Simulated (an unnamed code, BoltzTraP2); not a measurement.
## BaCaSe2 (invented, alpha-NaFeO2 type): band edges, effective masses and transport: cost of one run

unnamed code; DFT PBEsol, scalar-relativistic, plane waves, PAW. The cell holds 4 atoms.

The input, input.yaml:

```yaml
crystal:
  lattice:
    - [2.1980006077, 1.2690160779, 7.1960228016]
    - [-2.1980006077, 1.2690160779, 7.1960228016]
    - [0.0, -2.5380326497, 7.1960227145]
  atoms:
    - { symbol: Ca, position: [1.0, 0.0, 0.0] }
    - { symbol: Ba, position: [0.5, 0.5, 0.5] }
    - { symbol: Se, position: [0.2589829609, 0.2589829609, 0.2589829609] }
    - { symbol: Se, position: [0.7410170391, 0.7410170391, 0.7410170391] }
kpoints:
  mp_grid: { grid: [9, 9, 9] }
hamiltonian:
  xc: pbesol
scf:
  occupations: { method: gaussian, width: 0.02 }
output:
  forces: true
  stress: true
  eigenvalues: true
relax:
  adjacent_minimum: "off"
  f_tol: 0.005
  max_steps: 80
  cell: { stress_tol: 0.05 }
```

Run with:

```bash
> dft run input.yaml --threads 2 --pin off --max-ram 5120MiB --backend cpu --events-out ev --progress --plain --runs-dir out
```

The cutoff in use is 420 eV. For reference, a run of the same kind (4 atoms, 32 k-points, 32 bands and 2,401 plane waves; 22 SCF cycles) took 18 s and 0.53 GiB on the same hardware.

What time and memory should one allow on 2 threads of Intel Xeon Platinum 8259CL at 2.50GHz (Skylake/Cascade Lake), shared host?

A cutoff of 420 eV is a sphere of radius 10.5 Å⁻¹, so a cell of 120 Å³ holds about V·G³/6π² = 2,354 plane waves. At two electrons a band, the 52 electrons need 26 bands, and 6 more are carried. Symmetry cuts the 9×9×9 mesh from 729 to 85 points. The run has 85 k-points, 32 bands and 2,383 plane waves. Taking the work of a cycle as k-points × spins × bands × plane waves, that is 2.6 times the reference, or 47 s at the reference's 22 cycles. The run needed 26 SCF cycles over 5 ionic steps, which makes it about 55 s. One copy of the wavefunctions takes 0.097 GiB at 16 bytes a coefficient, against 0.037 GiB in the reference; grids, projectors and work arrays come on top. Measured: about 44 s, with a peak of 0.64 GiB. The run was quicker than this simple count says.

[Launcher and loader lines and one remark on files are left out of these logs.]

[Logs are printed without paths, hosts, clocks, repeated set-up lines and the standing remarks that a program may print on its own settings, such as how far it seeks lower states.]

[Hosts, paths, dates, database ids (printed as entryN), source tags and the programs' standing remarks are cut or masked in the printed files.]
